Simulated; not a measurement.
# PbO2 monolayer (1T): phonon inputs changed

Which inputs matter for the phonons of PbO2 monolayer (1T), and which break the run?

Main program and level: unnamed code; DFT LDA, scalar-relativistic, plane waves, PAW.

## Step 1: Starting point

The cell holds 3 atoms: 1 Pb and 2 O. Its edges and angles: a = 3.342 Å, b = 3.342 Å, c = 28.308 Å, α = 90.0°, β = 90.0°, γ = 120.0°. Vacuum lies along c.

## Step 2: Linear response at the zone centre

The cell comes from relaxations at this level that are not shown. The zone centre comes first: it holds the modes that light can see, as far as symmetry allows. The response to a homogeneous field gives the Born charges and the dielectric tensor, and its change with displacement the Raman tensors.

File input.yaml:

```yaml
crystal:
  lattice:
    - [3.3422386788, 0.0, 0.0]
    - [-1.6711193394, 2.8944636013, 0.0]
    - [0.0, 0.0, 28.308]
  atoms:
    - { symbol: Pb, position: [0.0, 0.0, 0.3532570298] }
    - { symbol: O, position: [0.3333333333, 0.6666666667, 0.3898922396] }
    - { symbol: O, position: [0.6666666667, 0.3333333333, 0.31662182] }
  periodic: [true, true, false]
kpoints:
  mp_grid: { grid: [12, 12, 1] }
hamiltonian:
  xc: lda
scf:
  occupations: { method: fixed }
output:
  eigenvalues: true
phonons:
  method: dfpt
  dielectric: true
  raman: true
```

Started as:

```
$ dft run input.yaml --threads 8 --pin off --max-ram 14336MiB --backend cpu --events-out ev --progress --plain --runs-dir out
```

Numbers of over 12 decimals in the logs are rounded to 6 here.

The log of the run:

```text
Warning: phonons.dielectric: true without phonons.rigid_motions: the static dielectric tensor ε⁰ will be withheld (ε∞, Z* and the rows of modes are given); for a crystal or a slab, whose only rigid motions are the translations, set phonons.rigid_motions: translations
Warning: crystal.symmetry: narrowed to the stabiliser of the run's FFT grids — unitary ops 12 → 6. A phonons.method: dfpt run fills in the rows of the dynamical matrix that it does not solve by its symmetry operations, which is exact only for operations that map its FFT grids onto themselves: filled in by any other, the frequencies could depend on the order in which like atoms are typed, or, by more than the grids' own error, on where the crystal sits among the grids' points. Excluded: 6 operations. The run can therefore solve more perturbations, solve them on more k-points, or both, and cost more. [rest of the remark cut]
Engine: dft, aarch64-unknown-linux-gnu
Pseudopotentials: kind: paw
Pseudopotential: Pb, paw, valence charge 14, recommended cutoff 420 eV (normal), Pb.paw
Pseudopotential: O, paw, valence charge 6, recommended cutoff 420 eV (normal), O.paw
Functional definition: SPW92
  exchange = slater_x
  correlation = pw_c
Crystal: 3 atoms, lattice volume = 273.851 Å³
Basis set: ecut = 420 eV, 5447 PW (Γ), exchange–correlation on 48×48×384 points (8 copies of the dense FFT grid, shifted against one another)
Bands: 17, of which v1, the nominal top of the filled ones, is band 13 counted from 1 (12 counted from 0)
Symmetry: 12 space group operations
k-points: 43 of 144 (irreducible under 2 space group operations, time reversal used)
Non-local potential: Pb, projectors of the file, l = 0: 2, l = 1: 2, l = 2: 2, l = 3: 2
Non-local potential: O, projectors of the file, l = 0: 2, l = 1: 2, l = 2: 1
PAW form: soft (Blöchl's): semilocal exchange-correlation on the pseudo side does not see the compensation charge
PAW frozen core: Pb, regenerated for the run's functional, and the local potential with it (the file was generated under x = pbe(κ = 0.804, μ = 0.219515), c = pbe(β = 0.066725))
PAW frozen core: O, regenerated for the run's functional, and the local potential with it (the file was generated under x = pbe(κ = 0.804, μ = 0.219515), c = pbe(β = 0.066725))
PAW one-centre angular grid: Pb, 590 points (default); XC on 64 Gauss nodes
PAW one-centre angular grid: O, 110 points (default); XC on 64 Gauss nodes
Initial density: superposition of atomic densities (neutral atoms: chi_scale 0, normalization atom), corrected by the library's trained network
Initial wavefunctions: pseudopotential atomic-orbital guess
Functional: x = slater, c = lda
SCF iter   1: F=—  HF=-12709.888705 eV  |F-HF|=—  |Δ(HF+E_count)|=         —  Δρ=6.69e-3  dr2=1.16e-1  ethr=1.77e-3  ⟨swp⟩=7.8  Hψ=5079  notcnv=0  defer=84
preconditioner: auto → none  [insulator: Δε(μ)=1.370 eV  Ē_g=16.463 eV  n_scr=16 (ndim 8)  ℏωp=11.4 eV  f_vac=0.819  ε∞_Penn≈1.5]
SCF iter   2: F=—  HF=-12709.870657 eV  |F-HF|=—  |Δ(HF+E_count)|=   1.80e-2  Δρ=4.46e-3  dr2=4.00e-2  ethr=4.48e-4  ⟨swp⟩=3.6  Hψ=2086  notcnv=0  defer=84
SCF iter   3: F=—  HF=-12709.859177 eV  |F-HF|=—  |Δ(HF+E_count)|=   1.15e-2  Δρ=8.65e-4  dr2=1.12e-3  ethr=1.54e-4  ⟨swp⟩=3.5  Hψ=1592  notcnv=0  defer=86
SCF iter   4: F=—  HF=-12709.859349 eV  |F-HF|=—  |Δ(HF+E_count)|=   1.72e-4  Δρ=1.36e-4  dr2=3.97e-5  ethr=4.30e-6  ⟨swp⟩=3.6  Hψ=1958  notcnv=0  defer=86
SCF iter   5: F=—  HF=-12709.859397 eV  |F-HF|=—  |Δ(HF+E_count)|=   4.83e-5  Δρ=6.69e-5  dr2=1.93e-5  ethr=1.53e-7  ⟨swp⟩=3.4  Hψ=1850  notcnv=0  defer=86
SCF iter   6: F=—  HF=-12709.859391 eV  |F-HF|=—  |Δ(HF+E_count)|=   6.28e-6  Δρ=1.92e-5  dr2=1.17e-6  ethr=7.44e-8  ⟨swp⟩=2.8  Hψ=1457  notcnv=0  defer=86
SCF iter   7: F=—  HF=-12709.859390 eV  |F-HF|=—  |Δ(HF+E_count)|=   5.22e-7  Δρ=4.06e-6  dr2=4.43e-8  ethr=4.49e-9  ⟨swp⟩=3.7  Hψ=1765  notcnv=0  defer=86
SCF iter   8: F=—  HF=-12709.859390 eV  |F-HF|=—  |Δ(HF+E_count)|=   1.40e-7  Δρ=6.45e-7  dr2=1.05e-9  ethr=1.70e-10  ⟨swp⟩=3.7  Hψ=1705  notcnv=0  defer=86
SCF iter   9: F=-12709.859390 eV  HF=-12709.859390 eV  |F-HF|=4.37e-11  |Δ(HF+E_count)|=   1.69e-9  Δρ=7.59e-8  dr2=9.04e-12  ethr=1.00e-12  ⟨swp⟩=29.4  Hψ=10100  notcnv=0
SCF 1 converged in 9 iterations: F = -12709.859390 eV  dr2 = 9.04e-12
  greatest PAW one-centre occupation: 0.989 electrons in one spin orbital (limit 2), on the Pb atom at site 0 (counted from 0), in its partial waves of l = 2
DFPT response loops at Γ: preconditioner auto → none (the input reference at scf.mixing.eps_inf says where Resta's filter doesn't serve); β = 0.50; Broyden in place of MSR1
── the response to a field inside a basis, on 16×16×2 k-points: an SCF that follows is theirs, and a resumed run solves both again ──
Bands: 14, of which v1, the nominal top of the filled ones, is band 13 counted from 1 (12 counted from 0)
k-points: 136 of 512 (irreducible under 2 space group operations, time reversal used)
Initial density: handed on by an earlier stage of this run
Initial wavefunctions: pseudopotential atomic-orbital guess (no wavefunctions were taken with the density)
Eigensolver: Dense (136 Hₖ)
SCF iter   1: F=—  HF=-12709.859925 eV  |F-HF|=—  |Δ(HF+E_count)|=         —  Δρ=2.21e-4  dr2=2.65e-5  ethr=1.00e-1
preconditioner: auto → none  [insulator: Δε(μ)=1.507 eV  Ē_g=12.566 eV  n_scr=16 (ndim 8)  ℏωp=11.4 eV  f_vac=0.818  ε∞_Penn≈1.8]
SCF iter   2: F=—  HF=-12709.859917 eV  |F-HF|=—  |Δ(HF+E_count)|=   7.97e-6  Δρ=9.16e-5  dr2=1.04e-5  ethr=1.02e-7
SCF iter   3: F=—  HF=-12709.859916 eV  |F-HF|=—  |Δ(HF+E_count)|=   1.44e-6  Δρ=5.32e-5  dr2=2.54e-6  ethr=4.00e-8
SCF iter   4: F=—  HF=-12709.859915 eV  |F-HF|=—  |Δ(HF+E_count)|=   7.38e-7  Δρ=5.12e-6  dr2=2.44e-8  ethr=9.78e-9
SCF iter   5: F=—  HF=-12709.859915 eV  |F-HF|=—  |Δ(HF+E_count)|=   2.78e-9  Δρ=1.54e-6  dr2=2.08e-9  ethr=9.37e-11
SCF iter   6: F=-12709.859915 eV  HF=-12709.859915 eV  |F-HF|=7.82e-11  |Δ(HF+E_count)|=  3.51e-10  Δρ=7.14e-8  dr2=1.42e-11  ethr=7.99e-12
SCF 1 converged in 6 iterations: F = -12709.859915 eV  dr2 = 1.42e-11
DFPT response loops at Γ: mixed as the last ones told, above
DFPT response loops at Γ: mixed as the last ones told, above
SCF converged after 9 iterations
Free energy (F): -12709.859390 eV
Harris-Foulkes:  -12709.859390 eV  (|F-HF|=4.37e-11)
Internal energy: -12709.859390 eV  (E = F + TS)
E sigma→0 (E₀):  -12709.859390 eV
Fermi energy:    -8.420214 eV
--- Per-component energies (eV) ---
  E_band       = -458.115350
  E_kinetic    = 639.044725
  E_local      = -40095.745965  (includes V_loc(G=0)·N_el)
  E_nonlocal   = 459.152425
  E_hartree    = 19640.547978
  E_xc         = -359.322319
  E_vxc        = -314.472968  (∫ρ·V_xc dr)
  E_paw        = -10407.429563  (= ΣΔE_a)
  E_vpaw       = -427.194293  (= ΣTr[D̂ρ^β])
  E_aug_tail   = 0.004793  (compensation charges beyond the density's cutoff)
  E_ewald      = 17413.772405
  E_core_change = 0.116129  (= ΣΔE_core)
  E_smearing   = -0.000000  (= −TS)
  E_closure    = 0.000000  (closes the sum)
  Σ components = -12709.859390   (vs F -12709.859390, Δ=0.00e0)
--- Band table (eV; the first three rows and the last of 43) ---
  k-point 0: bands = [... 9 lower, -9.7137, -9.1053, -8.7162, -8.7162, -6.9543, -3.1585, -0.2933, -0.1847]
  k-point 1: bands = [... 9 lower, -9.8154, -9.1692, -8.7794, -8.7098, -6.6817, -2.9136, -0.2274, -0.0565]
  k-point 2: bands = [... 9 lower, -10.0949, -9.3353, -8.8008, -8.6843, -6.0654, -2.3489, -0.1410, 0.3284]
  k-point 42: bands = [... 9 lower, -11.2508, -10.2070, -8.7192, -8.4305, -4.4795, -0.0681, 0.0949, 2.2559]
--- Phonons (Γ-DFPT): 6 representative perturbations + reference, on 43 of 144 k-points (Σ response iterations 27) ---
  ASR residual: 1.340e-4 → 0.000e0 eV/Å²; symmetrization residual: 1.426e-5 eV/Å²
  The last average, over the group as it would stand without the narrowing to the FFT grids, took up to 5.929e-6 eV/Å² of the zone centre's force constants
  ASR residual per site (eV/Å²): 1.34e-4 4.56e-5 4.66e-5
  Γ frequencies (cm⁻¹): 0.00 0.00 0.00 339.32 339.32 370.90 370.90 430.52 439.64
  ε∞ (high-frequency dielectric tensor):
        1.848897    -0.000000     0.000000
       -0.000000     1.848897     0.000000
        0.000000    -0.000000     1.110471
  α∞ (the layer's polarisability for a field applied outside it; Å, Gaussian; ε∞ is over the cell's 28.308 Å):
        1.912293    -0.000000     0.000000
       -0.000000     1.912293     0.000000
        0.000000    -0.000000     0.248856
  ε⁰ (static dielectric tensor): not given — the deck does not say what the cell's rigid motions are, and on a molecule in a box or a wire the rigid rotations would enter the sum over the modes at Γ. For a crystal or a slab, whose only rigid motions are the translations, set phonons.rigid_motions: translations.
  Born effective charges Z* (e; rows j = field, columns β = displacement):
    site 0:
         4.83782   -0.00000    0.00000
        -0.00000    4.83782    0.00000
         0.00000   -0.00000    0.59598
    site 1:
        -2.41891    0.00000   -0.00000
         0.00000   -2.41891   -0.00000
        -0.00000    0.00000   -0.29799
    site 2:
        -2.41891    0.00000   -0.00000
         0.00000   -2.41891   -0.00000
        -0.00000    0.00000   -0.29799
  Z* charge neutrality: 2.786e-3 e pre-enforcement
  solved inside a basis spanned on kpoints, on 16×16×2 k-points: ε∞ is read to err by 4.0e-3, Z* by 1.7e-2 e (field_mesh: kpoints solves on kpoints); Z* is corrected for what the basis lacks
  Raman tensors (in the event stream and the table raman_tensors.tsv): an entry may err by 9.1e-3 Å², one of the second-order susceptibility by 6.4e-20 pm/V (basis, points and sum rule); their sum over the sites missed zero by 8.882e-16 Å² ahead of its enforcement
  optical modes at Γ without the LO–TO term, one row a degenerate level:
      ω (cm⁻¹)  modes    IR ((D/Å)²/amu)  static Raman (Å⁴/amu)  depolarisation
        339.32      2            38.9616                 0.0000               —
        370.90      2             0.0000                45.9253           0.750
        430.52      1             0.0000               157.3701           0.100
        439.64      1             0.2956                 0.0000               —
```

It took 3.7 min on 8 threads of Arm Neoverse V1, shared host; peak memory 3.2 GiB; 28 min of CPU time.

The column dr2 measures how far the density is from self-consistency, as an energy; F and HF (Harris–Foulkes) agree once it is small.

This step gave:

```yaml
gap_on_the_k_mesh: 1.466 eV
sum_rule_residual_before_enforcement: 1.34e-4 eV/Å²
miss_of_the_charge_sum_rule: 0.002786 e
estimated_error_of_the_dielectric_tensor: 0.004008
estimated_error_of_the_born_charges: 0.01716 e
point_group: -3m
area_per_atom: 3.225 Å²
highest_optical_mode_at_the_zone_centre_no_lo_to_term: 439.6 cm⁻¹
lowest_optical_zone_centre_mode: 339.3 cm⁻¹
largest_born_charge_third_of_the_trace: 3.424 e
```

Without the LO-TO term. Patterns of degenerate modes are one choice out of their space. Modes at Γ, with each element's share of the kinetic energy:

| mode | frequency (cm⁻¹) | symmetry | Pb % | O % |
| --- | --- | --- | --- | --- |
| 1 | 0.0 | acoustic | 87 | 13 |
| 2 | 0.0 | acoustic | 87 | 13 |
| 3 | 0.0 | acoustic | 87 | 13 |
| 4 | 339.3 | Eu | 13 | 87 |
| 5 | 339.3 | Eu | 13 | 87 |
| 6 | 370.9 | Eg | 0 | 100 |
| 7 | 370.9 | Eg | 0 | 100 |
| 8 | 430.5 | A1g | 0 | 100 |
| 9 | 439.6 | A2u | 13 | 87 |

Displacements in mode 4 (339.3 cm⁻¹), the largest set to 1:
```
Pb1  0.00 -0.15  0.00
O2   0.00  1.00  0.00
O3   0.00  1.00  0.00
```

Displacements in mode 9 (439.6 cm⁻¹), the largest set to 1:
```
Pb1  0.00  0.00 -0.15
O2   0.00  0.00  1.00
O3   0.00  0.00  1.00
```

Before it was imposed, the acoustic sum rule was missed by 1.3e-4 eV/Å² and the charge sum rule by 0.0028 e. Small misses are needed for a sound result but don't prove that mesh and cutoff are converged. The lowest optical mode is real, 339 cm⁻¹.

## Step 3: Response at finite wavevector

Stability and thermal properties need the whole zone. Linear response on a 6×6×1 q mesh gives force constants as far as a supercell of that size would, and the tensors from the zone-centre run are typed in so that the long-range dipole term is interpolated apart.

input.yaml, the sections that differ from step 2:

```yaml
phonons:
  method: dfpt
  qmesh: [6, 6, 1]
  temperatures: { t_max: 1000, t_step: 50 }
  qpath:
    path:
      - [0.0, 0.0, 0.0]
      - [0.5, 0.0, 0.0]
      - [0.33333333, 0.33333333, 0.0]
      - [0.0, 0.0, 0.0]
    npoints: 10
  isolated: true
  non_analytic_term:
    high_frequency_dielectric_tensor: [[1.8489, 0.0, 0.0], [0.0, 1.8489, 0.0], [0.0, 0.0, 1.1105]]
    born_effective_charges:
      - { species: Pb, tensor: [[4.8378, 0.0, 0.0], [0.0, 4.8378, 0.0], [0.0, 0.0, 0.596]] }
      - { species: O, tensor: [[-2.4189, 0.0, 0.0], [0.0, -2.4189, 0.0], [0.0, 0.0, -0.298]] }
      - { species: O, tensor: [[-2.4189, 0.0, 0.0], [0.0, -2.4189, 0.0], [0.0, 0.0, -0.298]] }
    source: "zone-centre run at this cell"
# crystal, kpoints, hamiltonian, scf, output: as in step 2
```

The log of the run:

```text
Warning: phonons: the dynamical matrix that this run interpolates holds no multipole term above the dipole-dipole one, and a site of this crystal is no centre of inversion, so its interpolated transverse optical and acoustic branches and sound speeds can stay off near Gamma, and the density of states and the thermodynamics with them. What a run solves at a wave vector of phonons.qpoints, Gamma apart, where the deck admits one, is free of this, and under fd what a larger phonons.supercell samples
[...]
Crystal: 3 atoms, lattice volume = 273.851 Å³
Basis set: ecut = 420 eV, 5447 PW (Γ), exchange–correlation on 48×48×384 points (8 copies of the dense FFT grid, shifted against one another)
Bands: 17, of which v1, the nominal top of the filled ones, is band 13 counted from 1 (12 counted from 0)
Symmetry: 12 space group operations
k-points: 19 of 144 (irreducible under 6 space group operations, time reversal used)
[...]
SCF iter   1: F=—  HF=-12709.888782 eV  |F-HF|=—  |Δ(HF+E_count)|=         —  Δρ=6.69e-3  dr2=1.17e-1  ethr=1.77e-3  ⟨swp⟩=7.8  Hψ=2234  notcnv=0  defer=36
[...]
SCF iter  10: F=-12709.859390 eV  HF=-12709.859390 eV  |F-HF|=4.00e-11  |Δ(HF+E_count)|=  7.28e-12  Δρ=3.39e-8  dr2=2.82e-12  ethr=1.00e-12  ⟨swp⟩=27.7  Hψ=4146  notcnv=0
SCF 1 converged in 10 iterations: F = -12709.859390 eV  dr2 = 2.82e-12
[...]
NSCF: frozen V_eff on 19 k-points
[...]
DFPT response loops at q = (0, 0, 0) (fractional): preconditioner auto → none (the input reference at scf.mixing.eps_inf says where Resta's filter doesn't serve); β = 0.50; Broyden in place of MSR1
[...]
SCF converged after 10 iterations
Free energy (F): -12709.859390 eV
[...]
Internal energy: -12709.859390 eV  (E = F + TS)
E sigma→0 (E₀):  -12709.859390 eV
Fermi energy:    -8.420213 eV
[...]
--- Band table (eV; the first three rows and the last of 19) ---
  k-point 0: bands = [... 9 lower, -9.7137, -9.1053, -8.7162, -8.7162, -6.9543, -3.1585, -0.2933, -0.1847]
  k-point 1: bands = [... 9 lower, -9.8154, -9.1692, -8.7794, -8.7098, -6.6817, -2.9136, -0.2274, -0.0565]
  k-point 2: bands = [... 9 lower, -10.0949, -9.3353, -8.8008, -8.6843, -6.0654, -2.3489, -0.1410, 0.3284]
  k-point 18: bands = [... 9 lower, -11.5566, -10.8687, -8.5153, -8.5153, -4.2303, 0.6068, 1.0911, 1.0911]
--- Phonons (Γ-DFPT): 6 representative perturbations + reference (Σ response iterations 25) ---
  ASR residual: 6.602e-5 → 0.000e0 eV/Å²; symmetrization residual: 6.244e-6 eV/Å²
[...]
ASR residual per site (eV/Å²): 8.73e-6 6.58e-5 6.60e-5
  Γ frequencies (cm⁻¹): 0.00 0.00 0.00 339.32 339.32 370.90 370.90 430.52 439.64
--- Phonons (arbitrary-q DFPT): 7 irreducible q on the 6×6×1 mesh ---
  q = [0.0000, 0.0000, 0.0000] (star 1, of the zone-centre solve; hermiticity 6.34e-7, symmetrization 1.13e-12, taken by the last average 5.36e-9): -0.00 0.00 0.00 339.32 339.32 370.90 370.90 430.52 439.64
  q = [0.0000, 0.1667, 0.0000] (star 6, 9 solved perturbations on 78 of 144 k-point pairs; hermiticity 1.20e-6, symmetrization 1.57e-11, taken by the last average 2.49e-7): 16.95 51.57 91.77 318.96 358.82 398.56 418.71 446.41 500.80
[...]
q = [0.1667, 0.1667, 0.0000] (star 6, 6 solved perturbations in 666 linear systems a pass and spin channel, the states on 144 of 144 k-point pairs; hermiticity 1.12e-6, symmetrization 9.55e-11, taken by the last average 1.90e-7): 36.28 97.03 138.06 328.40 363.19 378.80 422.58 466.64 506.99
[...]
sum rule: each row above includes the acoustic sum rule's correction from the zone centre's row sums; it moved no ω² by more than (1.06 cm⁻¹)²
  mesh force constants: q→R imaginary residual 1.32e-18; ASR residual 6.602e-5 → 0.000e0 eV/Å²; symmetrization residual 1.421e-14 eV/Å²
  interpolated dispersion: 31 rows × 9 modes
  density of states and harmonic sums: on the 24×24×1 q-mesh, interpolated from the force constants of a 6×6×1 supercell (with the dipole–dipole term of supplied tensors)
  largest difference from the sums on the solved wave vectors: F 2.82e-2 eV, S 3.50e-5 and C_V 6.72e-6 eV/K
  zero-point energy: 0.170740 eV/cell   skipped modes (ω ≤ 0): 3   left out of the sums: 5.79e-4 of the cell's modes: C_V's classical limit lies that fraction below 3 k_B per atom; for a crystal, a wire or a layer, F and S can be off by more, and a phonons.interpolated_qmesh denser along its periods is the remedy for the sampling
```

Wall time 5.4 min (8 threads); peak memory 1.8 GiB.

Numbers from this step:

```yaml
sum_rule_residual_before_enforcement: 6.60e-5 eV/Å²
lowest_frequency_on_the_path: 0 cm⁻¹
highest_frequency_on_the_path_or_at_a_solved_wavevector: 511.1 cm⁻¹
mean_frequency: 305.8 cm⁻¹
lowest_mode_on_the_q_mesh_acoustic_modes_at_gamma_apart: 16.95 cm⁻¹
zero_point_energy_per_atom: 56.91 meV
heat_capacity_at_300_k: 20.24 J/(mol atoms K)
vibrational_entropy_at_300_k: 24.52 J/(mol atoms K)
edges_of_the_widest_gap_between_branches_on_path_and_mesh: 189.9, 292.1 cm⁻¹
```

Frequencies (cm⁻¹) solved at each irreducible wavevector; negative means imaginary. Frequencies by wavevector, by row:

| q in reciprocal lattice units | star | mode 1 | mode 2 | mode 3 | mode 4 | mode 5 | mode 6 | mode 7 | mode 8 | mode 9 |
| --- | --- | --- | --- | --- | --- | --- | --- | --- | --- | --- |
| 0 0 0 | 1 | 0 | 0 | 0 | 339.3 | 339.3 | 370.9 | 370.9 | 430.5 | 439.6 |
| 0 0.1667 0 | 6 | 16.9 | 51.6 | 91.8 | 319 | 358.8 | 398.6 | 418.7 | 446.4 | 500.8 |
| 0 0.3333 0 | 6 | 44.2 | 92 | 162.9 | 299.7 | 354.4 | 399.3 | 427.7 | 458.8 | 511.1 |
| 0 -0.5 0 | 3 | 55.5 | 108.1 | 189.9 | 292.1 | 370.5 | 374 | 438.2 | 463.1 | 510.7 |
| 0.1667 0.1667 0 | 6 | 36.3 | 97 | 138.1 | 328.4 | 363.2 | 378.8 | 422.6 | 466.6 | 507 |
| 0.1667 0.3333 0 | 12 | 51.8 | 128.3 | 173.7 | 337 | 353.7 | 372 | 445.5 | 466.8 | 505.7 |
| 0.3333 0.3333 0 | 2 | 53.1 | 163.1 | 163.1 | 351.9 | 351.9 | 372.2 | 463.3 | 463.3 | 498.8 |

Symmetry leaves 7 wavevectors to solve. The lowest mode among them, the acoustic zeros apart, lies at q = (0, 0.167, 0) and is real, 16.9 cm⁻¹.

## Step 4: Test: Raman by displacements

The change under test: Raman by displacements. Against the base run the input also has its own field response in place of the typed tensors and a cap on SCF iterations.

input.yaml, the sections that differ from step 3:

```yaml
scf:
  occupations: { method: fixed }
  max_iter: 100
phonons:
  method: fd
  dielectric: true
  supercell: [1, 1, 1]
  raman: true
# crystal, kpoints, hamiltonian, output: as in step 3
```

The log of the run:

```text
Error: invalid value for `phonons.raman`: set with method: fd — Raman tensors are formed of the response to a field inside a basis, which finite displacements do not solve; remove raman or use method: dfpt
```

Elapsed: 0.03 s, on 8 threads; peak memory 0.033 GiB.

The program refused the input before any cycle.

The program's message: “Error: invalid value for `phonons.raman`: set with method: fd — Raman tensors are formed of the response to a field inside a basis, which finite displacements do not solve; remove raman or use method: …”

The fault put into the input: Raman tensors asked of finite displacements.

(Part 1 of 2 ends here.)

[Logs are printed without paths, hosts, clocks, repeated set-up lines and the standing remarks that a program may print on its own settings, such as how far it seeks lower states.]

[Hosts, paths, dates, database ids (printed as entryN), source tags and the programs' standing remarks are cut or masked in the printed files.]
